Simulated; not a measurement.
# B on Cu(100): change of the work function, part 2 of 4

Wanted: Δφ(θ) for B/Cu(100), starting from the hollow site.

Plane-wave DFT, PBE, built-in PAW.

So far, work function, upper face (eV): step 2 (the clean slab) 4.57.

## 3. Adsorbate added, k-mesh 4×4×1, coverage 0.111 ML

System of this step: Cu36B (B/Cu(100)). The cell holds 37 atoms: 36 Cu and 1 B. Its edges and angles: a = 7.658 Å, b = 7.658 Å, c = 24.719 Å, α = 90.0°, β = 90.0°, γ = 90.0°. Vacuum lies along c.

The clean slab as it ended is repeated in the plane and the adsorbate is set on one face; the cell's size fixes the coverage, and the k-mesh shrinks with it to keep the sampling density about even. Adsorbate and upper layers relax, since the dipole depends on the height.

Contents of input.yaml:

```yaml
crystal:
  lattice:
    - [7.6579664403, 0.0, 0.0]
    - [0.0, 7.6579664403, 0.0]
    - [0.0, 0.0, 24.7186270324]
  atoms:
    - { symbol: Cu, position: [0.1666666667, 0.1666666667, 0.3640978922] }
    - { symbol: Cu, position: [0.0, 0.0, 0.4371197472] }
    - { symbol: Cu, position: [0.1666666667, 0.1666666667, 0.5114090651] }
    - { symbol: Cu, position: [0.0, 0.0, 0.583283589] }
    - { symbol: Cu, position: [0.1666666667, 0.5, 0.3640978922] }
    - { symbol: Cu, position: [0.0, 0.3333333333, 0.4371197472] }
    - { symbol: Cu, position: [0.1666666667, 0.5, 0.5114090651] }
    - { symbol: Cu, position: [0.0, 0.3333333333, 0.583283589] }
    - { symbol: Cu, position: [0.1666666667, 0.8333333333, 0.3640978922] }
    - { symbol: Cu, position: [0.0, 0.6666666667, 0.4371197472] }
    - { symbol: Cu, position: [0.1666666667, 0.8333333333, 0.5114090651] }
    - { symbol: Cu, position: [0.0, 0.6666666667, 0.583283589] }
    - { symbol: Cu, position: [0.5, 0.1666666667, 0.3640978922] }
    - { symbol: Cu, position: [0.3333333333, 0.0, 0.4371197472] }
    - { symbol: Cu, position: [0.5, 0.1666666667, 0.5114090651] }
    - { symbol: Cu, position: [0.3333333333, 0.0, 0.583283589] }
    - { symbol: Cu, position: [0.5, 0.5, 0.3640978922] }
    - { symbol: Cu, position: [0.3333333333, 0.3333333333, 0.4371197472] }
    - { symbol: Cu, position: [0.5, 0.5, 0.5114090651] }
    - { symbol: Cu, position: [0.3333333333, 0.3333333333, 0.583283589] }
    - { symbol: Cu, position: [0.5, 0.8333333333, 0.3640978922] }
    - { symbol: Cu, position: [0.3333333333, 0.6666666667, 0.4371197472] }
    - { symbol: Cu, position: [0.5, 0.8333333333, 0.5114090651] }
    - { symbol: Cu, position: [0.3333333333, 0.6666666667, 0.583283589] }
    - { symbol: Cu, position: [0.8333333333, 0.1666666667, 0.3640978922] }
    - { symbol: Cu, position: [0.6666666667, 0.0, 0.4371197472] }
    - { symbol: Cu, position: [0.8333333333, 0.1666666667, 0.5114090651] }
    - { symbol: Cu, position: [0.6666666667, 0.0, 0.583283589] }
    - { symbol: Cu, position: [0.8333333333, 0.5, 0.3640978922] }
    - { symbol: Cu, position: [0.6666666667, 0.3333333333, 0.4371197472] }
    - { symbol: Cu, position: [0.8333333333, 0.5, 0.5114090651] }
    - { symbol: Cu, position: [0.6666666667, 0.3333333333, 0.583283589] }
    - { symbol: Cu, position: [0.8333333333, 0.8333333333, 0.3640978922] }
    - { symbol: Cu, position: [0.6666666667, 0.6666666667, 0.4371197472] }
    - { symbol: Cu, position: [0.8333333333, 0.8333333333, 0.5114090651] }
    - { symbol: Cu, position: [0.6666666667, 0.6666666667, 0.583283589] }
    - { symbol: B, position: [0.1666666667, 0.1666666667, 0.6359021078] }
kpoints:
  mp_grid: { grid: [4, 4, 1] }
hamiltonian:
  xc: pbe
scf:
  occupations: { method: fermi_dirac, width: 0.1 }
  convergence: { dr2_threshold: 1.0e-08 }
efield:
  axis: 3
  dipole_correction: true
  ramp_position: 0.97
  ramp_width: 0.06
relax:
  f_tol: 0.02
  max_steps: 60
  constraints:
    - { sites: [0, 1, 4, 5, 8, 9, 12, 13, 16, 17, 20, 21, 24, 25, 28, 29, 32, 33] }
output:
  write_potential: true
  write_density: true
  volumetric_format: npy
```

On the command line:

```
> dft run input.yaml --threads 4 --pin off --max-ram 16384MiB --backend cpu --events-out ev --progress --plain --runs-dir out
```

Numbers of over 12 decimals in the logs are rounded to 6 here.

The log of the run:

```text
[...]
Crystal: 37 atoms, lattice volume = 1449.610 Å³
Basis set: ecut = 420 eV, 28303 PW (Γ), exchange–correlation on 108×108×360 points (8 copies of the dense FFT grid, shifted against one another)
Bands: 413, of which v1, the nominal top of the filled ones, is band 344 counted from 1 (343 counted from 0)
Symmetry: 8 space group operations
[...]
k-points: 6 of 16
[...]
SCF iter   1: F=—  HF=-238649.526924 eV  |F-HF|=—  |Δ(HF+E_count)|=         —  Δρ=1.93e-3  dr2=1.12e-1  ethr=1.77e-3  p=-0.113 e·Å  D=-1.41e-2 V/Å  ΔV_dip=0.35 eV  dr2_dipole=1.11e-4  V_vac-E_F(+/−)=4.82/4.47 eV  ⟨swp⟩=7.8  Hψ=11043  notcnv=0  defer=179
[...]
SCF iter  13: F=-238649.539582 eV  HF=-238649.539582 eV  |F-HF|=3.98e-8  |Δ(HF+E_count)|=   5.54e-8  Δρ=3.04e-7  dr2=1.12e-9  ethr=1.46e-12  p=-0.127 e·Å  D=-1.58e-2 V/Å  ΔV_dip=0.39 eV  dr2_dipole=3.03e-11  V_vac-E_F(+/−)=4.90/4.51 eV  ⟨swp⟩=8.3  Hψ=14967  notcnv=0
SCF 1 converged in 13 iterations: F = -238649.539582 eV  dr2 = 1.12e-9
[...]
relax step   1: F+E_penalty+E_count = -238649.53958204 eV  Δ(F+E_penalty+E_count) = +0.000e0 eV  max|allowed force component| = 2.576e0 eV/Å  Δτ_max = 0.0000 Å  (13 SCF iters, accepted)
[...]
SCF iter  13: F=-238650.019936 eV  HF=-238650.019936 eV  |F-HF|=2.37e-8  |Δ(HF+E_count)|=   7.32e-8  Δρ=7.64e-7  dr2=8.05e-9  ethr=1.46e-12  p=-0.115 e·Å  D=-1.43e-2 V/Å  ΔV_dip=0.35 eV  dr2_dipole=7.41e-10  V_vac-E_F(+/−)=4.88/4.52 eV  ⟨swp⟩=8.3  Hψ=15119  notcnv=0
SCF 2 converged in 13 iterations: F = -238650.019936 eV  dr2 = 8.05e-9
[...]
relax step   2: F+E_penalty+E_count = -238650.01993553 eV  Δ(F+E_penalty+E_count) = -4.804e-1 eV  max|allowed force component| = 1.925e0 eV/Å  Δτ_max = 0.1959 Å  (13 SCF iters, accepted)
SCF iter   1: F=—  HF=-238650.431609 eV  |F-HF|=—  |Δ(HF+E_count)|=         —  Δρ=3.81e-3  dr2=2.81e-1  ethr=3.89e-4  p=-0.115 e·Å  D=-1.43e-2 V/Å  ΔV_dip=0.35 eV  dr2_dipole=4.99e-3  V_vac-E_F(+/−)=4.89/4.54 eV  ⟨swp⟩=5.3  Hψ=5783  notcnv=0  defer=265
[...]
SCF iter  14: F=-238650.369542 eV  HF=-238650.369542 eV  |F-HF|=4.39e-8  |Δ(HF+E_count)|=   7.51e-9  Δρ=2.80e-7  dr2=1.37e-9  ethr=1.46e-12  p=-0.102 e·Å  D=-1.27e-2 V/Å  ΔV_dip=0.31 eV  dr2_dipole=1.85e-10  V_vac-E_F(+/−)=4.86/4.54 eV  ⟨swp⟩=8.5  Hψ=15695  notcnv=0
SCF 3 converged in 14 iterations: F = -238650.369542 eV  dr2 = 1.37e-9
[...]
relax step   3: F+E_penalty+E_count = -238650.36954199 eV  Δ(F+E_penalty+E_count) = -3.496e-1 eV  max|allowed force component| = 7.752e-1 eV/Å  Δτ_max = 0.1949 Å  (14 SCF iters, accepted)
[...]
relax step   4: F+E_penalty+E_count = -238650.49255551 eV  Δ(F+E_penalty+E_count) = -1.230e-1 eV  max|allowed force component| = 3.291e-1 eV/Å  Δτ_max = 0.1684 Å  (12 SCF iters, accepted)
[...]
relax step   5: F+E_penalty+E_count = -238650.55085171 eV  Δ(F+E_penalty+E_count) = -5.830e-2 eV  max|allowed force component| = 7.834e-2 eV/Å  Δτ_max = 0.2000 Å  (13 SCF iters, accepted)
[...]
relax step   6: F+E_penalty+E_count = -238650.55427249 eV  Δ(F+E_penalty+E_count) = -3.421e-3 eV  max|allowed force component| = 5.039e-2 eV/Å  Δτ_max = 0.0422 Å  (11 SCF iters, accepted)
SCF iter   1: F=—  HF=-238650.556208 eV  |F-HF|=—  |Δ(HF+E_count)|=         —  Δρ=6.29e-4  dr2=3.31e-3  ethr=4.25e-6  p=-0.089 e·Å  D=-1.11e-2 V/Å  ΔV_dip=0.28 eV  dr2_dipole=4.53e-5  V_vac-E_F(+/−)=4.83/4.56 eV  ⟨swp⟩=4.0  Hψ=4539  notcnv=0  defer=277
[...]
SCF iter  10: F=-238650.555877 eV  HF=-238650.555877 eV  |F-HF|=1.28e-7  |Δ(HF+E_count)|=   3.85e-8  Δρ=7.82e-7  dr2=7.51e-9  ethr=1.46e-12  p=-0.088 e·Å  D=-1.10e-2 V/Å  ΔV_dip=0.27 eV  dr2_dipole=1.07e-11  V_vac-E_F(+/−)=4.83/4.56 eV  ⟨swp⟩=9.0  Hψ=16315  notcnv=0
SCF 7 converged in 10 iterations: F = -238650.555877 eV  dr2 = 7.51e-9
relax step   7: F+E_penalty+E_count = -238650.55587743 eV  Δ(F+E_penalty+E_count) = -1.605e-3 eV  max|allowed force component| = 7.247e-3 eV/Å  Δτ_max = 0.0138 Å  (10 SCF iters, accepted)
NSCF: frozen V_eff on 6 k-points
[...]
WARN: The input density's exchange-correlation potential varies sharply where the density is thin. Do not read a vacuum level from v_tot or v_xc, or from such a field of the output density. On a cell that repeats whose density bears no net charge and no dipole along the vacuum's axis use v_es (v_loc + v_h of the components); under efield.dipole_correction with no amplitude use v_es + v_field, which holds any external [...]
SCF converged after 10 iterations
Free energy (F): -238650.555877 eV
[...]
Internal energy: -238650.088112 eV  (E = F + TS)
E sigma→0 (E₀):  -238650.321995 eV
Entropy (-TS):   -0.467766 eV (-12.642 meV/atom)
Fermi energy:    1.708301 eV
Dipole field:    D = -0.010958 V/Å  (p = -0.087789 e·Å, saw-weighted, corrected)
Work function:   Φ+ = 4.8311 eV   Φ− = 4.5603 eV
[...]
--- Forces (eV/Å), atoms counted from 1 ---
  atom   1  Cu     0.00000000     0.00000000     0.12194239
  atom   2  Cu     0.01171460     0.01171460    -0.09262728
  atom   3  Cu    -0.00000000     0.00000000    -0.00724745
  atom   4  Cu    -0.00208967    -0.00208967    -0.00135228
  atom   5  Cu     0.00000000    -0.01408607     0.10184265
  atom   6  Cu     0.01171460    -0.01171460    -0.09262728
  atom   7  Cu     0.00000000    -0.00103234     0.00074846
  atom   8  Cu    -0.00208967     0.00208967    -0.00135228
  atom   9  Cu     0.00000000     0.01408607     0.10184265
  atom  10  Cu     0.01404114     0.00000000    -0.09873468
  atom  11  Cu     0.00000000     0.00103234     0.00074846
  atom  12  Cu    -0.00142986     0.00000000     0.00027257
  atom  13  Cu    -0.01408607     0.00000000     0.10184265
  atom  14  Cu    -0.01171460     0.01171460    -0.09262728
  atom  15  Cu    -0.00103234     0.00000000     0.00074846
  atom  16  Cu     0.00208967    -0.00208967    -0.00135228
  atom  17  Cu    -0.01632744    -0.01632744     0.10885222
  atom  18  Cu    -0.01171460    -0.01171460    -0.09262728
  atom  19  Cu     0.00117540     0.00117540    -0.00052772
  atom  20  Cu     0.00208967     0.00208967    -0.00135228
  atom  21  Cu    -0.01632744     0.01632744     0.10885222
  atom  22  Cu    -0.01404114     0.00000000    -0.09873468
  atom  23  Cu     0.00117540    -0.00117540    -0.00052772
  atom  24  Cu     0.00142986     0.00000000     0.00027257
  atom  25  Cu     0.01408607     0.00000000     0.10184265
  atom  26  Cu     0.00000000     0.01404114    -0.09873468
  atom  27  Cu     0.00103234     0.00000000     0.00074846
  atom  28  Cu     0.00000000    -0.00142986     0.00027257
  atom  29  Cu     0.01632744    -0.01632744     0.10885222
  atom  30  Cu     0.00000000    -0.01404114    -0.09873468
  atom  31  Cu    -0.00117540     0.00117540    -0.00052772
  atom  32  Cu     0.00000000     0.00142986     0.00027257
  atom  33  Cu     0.01632744     0.01632744     0.10885222
  atom  34  Cu     0.00000000     0.00000000    -0.18897231
  atom  35  Cu    -0.00117540    -0.00117540    -0.00052772
  atom  36  Cu     0.00000000     0.00000000    -0.00284849
  atom  37  B     -0.00000000     0.00000000     0.00316742
  max |Σ_I F_I| component: 6.26e-5 eV/Å
--- Band table (eV; the first three rows and the last of 6) ---
  k-point 0: bands = [... 340 lower, 1.1138, 1.1138, 1.1263, 1.2680, 1.5464, 1.5464, 1.7769, 1.8261, ... 65 higher]
  k-point 1: bands = [... 340 lower, 0.9592, 1.3201, 1.3671, 1.4848, 1.4959, 1.7906, 2.2239, 2.4446, ... 65 higher]
  k-point 2: bands = [... 340 lower, 1.4158, 1.5879, 1.6878, 1.7225, 1.7388, 2.0174, 2.0591, 2.1198, ... 65 higher]
  k-point 5: bands = [... 340 lower, 1.9319, 1.9384, 1.9384, 1.9642, 1.9889, 2.1528, 2.2126, 2.2126, ... 65 higher]
--- Relaxed structure (7 steps of the walk, 7 accepted, 0 SCFs on fresh bases) ---
  F+E_penalty+E_count = -238650.55587743 eV   max|allowed force component| = 7.247e-3 eV/Å
  atoms:
    - { symbol: Cu, position: [0.166667, 0.166667, 0.364098] }
    - { symbol: Cu, position: [1.6666659794015232e-11, 1.6666659794015232e-11, 0.4371197472] }
    - { symbol: Cu, position: [0.166667, 0.166667, 0.512053] }
    - { symbol: Cu, position: [-0.009753, -0.009753, 0.586761] }
    - { symbol: Cu, position: [0.166667, 0.500000, 0.364098] }
    - { symbol: Cu, position: [1.6666659794015232e-11, 0.333333, 0.4371197472] }
    - { symbol: Cu, position: [0.166667, 0.499164, 0.511386] }
    - { symbol: Cu, position: [-0.009753, 0.343086, 0.586761] }
    - { symbol: Cu, position: [0.166667, 0.833333, 0.364098] }
    - { symbol: Cu, position: [1.6666659794015232e-11, 0.666667, 0.4371197472] }
    - { symbol: Cu, position: [0.166667, 0.834170, 0.511386] }
    - { symbol: Cu, position: [-0.000112275, 0.666667, 0.583146] }
    - { symbol: Cu, position: [0.500000, 0.166667, 0.364098] }
    - { symbol: Cu, position: [0.333333, 1.6666659794015232e-11, 0.4371197472] }
    - { symbol: Cu, position: [0.499164, 0.166667, 0.511386] }
    - { symbol: Cu, position: [0.343086, -0.009753, 0.586761] }
    - { symbol: Cu, position: [0.500000, 0.500000, 0.364098] }
    - { symbol: Cu, position: [0.333333, 0.333333, 0.4371197472] }
    - { symbol: Cu, position: [0.500091, 0.500091, 0.511257] }
    - { symbol: Cu, position: [0.343086, 0.343086, 0.586761] }
    - { symbol: Cu, position: [0.500000, 0.833333, 0.364098] }
    - { symbol: Cu, position: [0.333333, 0.666667, 0.4371197472] }
    - { symbol: Cu, position: [0.500091, 0.833242, 0.511257] }
    - { symbol: Cu, position: [0.333446, 0.666667, 0.583146] }
    - { symbol: Cu, position: [0.833333, 0.166667, 0.364098] }
    - { symbol: Cu, position: [0.666667, 1.6666659794015232e-11, 0.4371197472] }
    - { symbol: Cu, position: [0.834170, 0.166667, 0.511386] }
    - { symbol: Cu, position: [0.666667, -0.000112275, 0.583146] }
    - { symbol: Cu, position: [0.833333, 0.500000, 0.364098] }
    - { symbol: Cu, position: [0.666667, 0.333333, 0.4371197472] }
    - { symbol: Cu, position: [0.833242, 0.500091, 0.511257] }
    - { symbol: Cu, position: [0.666667, 0.333446, 0.583146] }
    - { symbol: Cu, position: [0.833333, 0.833333, 0.364098] }
    - { symbol: Cu, position: [0.666667, 0.666667, 0.4371197472] }
    - { symbol: Cu, position: [0.833242, 0.833242, 0.511257] }
    - { symbol: Cu, position: [0.666667, 0.666667, 0.583345] }
    - { symbol: B, position: [0.166667, 0.166667, 0.602925] }
```

The job ended after 25 min (4 threads of Arm Neoverse V2, shared host; peak memory 11 GiB).

Step by step:

```csv
step,energy less that of the first step (eV),largest force component (eV/Å)
1,0.0000,2.5759
2,-0.4804,1.9252
3,-0.8300,0.7752
4,-0.9530,0.3291
5,-1.0113,0.0783
6,-1.0147,0.0504
7,-1.0163,0.0072
```

Forces are held to the 8 operations that the run works with; a distortion that breaks them can't arise in this run.

The atoms that moved most (Å):

```csv
atom,dx,dy,dz,length
B37,0.000,0.000,-0.815,0.815
Cu4,-0.075,-0.075,0.086,0.136
Cu16,0.075,-0.075,0.086,0.136
Cu8,-0.075,0.075,0.086,0.136
Cu20,0.075,0.075,0.086,0.136
Cu3,0.000,0.000,0.016,0.016
Cu7,0.000,-0.006,-0.001,0.006
Cu15,-0.006,0.000,-0.001,0.006
```

Final coordinates:

```cif
data_structure
_symmetry_space_group_name_H-M 'P 1'
_symmetry_Int_Tables_number 1
_cell_length_a 7.6580
_cell_length_b 7.6580
_cell_length_c 24.7186
_cell_angle_alpha 90.000
_cell_angle_beta 90.000
_cell_angle_gamma 90.000
_cell_volume 1449.61
loop_
_atom_site_label
_atom_site_type_symbol
_atom_site_fract_x
_atom_site_fract_y
_atom_site_fract_z
_atom_site_occupancy
Cu1 Cu 0.16667 0.16667 0.36410 1
Cu2 Cu 0.00000 0.00000 0.43712 1
Cu3 Cu 0.16667 0.16667 0.51205 1
Cu4 Cu 0.99025 0.99025 0.58676 1
Cu5 Cu 0.16667 0.50000 0.36410 1
Cu6 Cu 0.00000 0.33333 0.43712 1
Cu7 Cu 0.16667 0.49916 0.51139 1
Cu8 Cu 0.99025 0.34309 0.58676 1
Cu9 Cu 0.16667 0.83333 0.36410 1
Cu10 Cu 0.00000 0.66667 0.43712 1
Cu11 Cu 0.16667 0.83417 0.51139 1
Cu12 Cu 0.99989 0.66667 0.58315 1
Cu13 Cu 0.50000 0.16667 0.36410 1
Cu14 Cu 0.33333 0.00000 0.43712 1
Cu15 Cu 0.49916 0.16667 0.51139 1
Cu16 Cu 0.34309 0.99025 0.58676 1
Cu17 Cu 0.50000 0.50000 0.36410 1
Cu18 Cu 0.33333 0.33333 0.43712 1
Cu19 Cu 0.50009 0.50009 0.51126 1
Cu20 Cu 0.34309 0.34309 0.58676 1
Cu21 Cu 0.50000 0.83333 0.36410 1
Cu22 Cu 0.33333 0.66667 0.43712 1
Cu23 Cu 0.50009 0.83324 0.51126 1
Cu24 Cu 0.33345 0.66667 0.58315 1
Cu25 Cu 0.83333 0.16667 0.36410 1
Cu26 Cu 0.66667 0.00000 0.43712 1
Cu27 Cu 0.83417 0.16667 0.51139 1
Cu28 Cu 0.66667 0.99989 0.58315 1
Cu29 Cu 0.83333 0.50000 0.36410 1
Cu30 Cu 0.66667 0.33333 0.43712 1
Cu31 Cu 0.83324 0.50009 0.51126 1
Cu32 Cu 0.66667 0.33345 0.58315 1
Cu33 Cu 0.83333 0.83333 0.36410 1
Cu34 Cu 0.66667 0.66667 0.43712 1
Cu35 Cu 0.83324 0.83324 0.51126 1
Cu36 Cu 0.66667 0.66667 0.58334 1
B37 B 0.16667 0.16667 0.60293 1
```

Numbers from this step:

```
energy at zero smearing        : -238650.3220 eV
work function, upper face      : 4.831 eV
work function, lower face      : 4.560 eV
dipole along the normal        : -0.08779 e·Å
step between the vacuum levels : 0.2709 eV
```

Running mean over 1.805 Å of the planar mean; the ramp of the sawtooth is left out. Electron's electrostatic potential energy less the Fermi level against z:

z (Å), electron's electrostatic potential energy less the Fermi level (eV) and a bar from the least value:
```
        4       4.56 #############################
        5       4.56 #############################
        6       4.52 #############################
        7       4.09 ############################
        8      -1.44 ################
        9      -8.30 ##
       10      -8.72 #
       11      -8.73 #
       12      -8.55 #
       13      -8.77 #
       14      -9.02 
       15      -6.57 #####
       16       2.83 ##########################
       17       4.69 ##############################
       18       4.82 ##############################
       19       4.83 ##############################
       20       4.83 ##############################
       21       4.83 ##############################
```

The relaxation took 7 steps and lowered the energy by 1.0 eV; the largest force on the free atoms ends at 0.0072 eV/Å.

The covered face has 4.83 eV, +0.26 eV against the clean one; the bare back face has moved by -0.02 eV, a measure of how thin the slab is.

[end of part 2 of 4]

[Logs are printed without paths, hosts, clocks, repeated set-up lines and the standing remarks that a program may print on its own settings, such as how far it seeks lower states.]

[Hosts, paths, dates, database ids (printed as entryN), source tags and the programs' standing remarks are cut or masked in the printed files.]

[Maps of the electrostatic potential energy from the program leave out the sawtooth potential of an applied field or a dipole correction, so their vacuum need not be flat; planar profiles and work functions include it.]
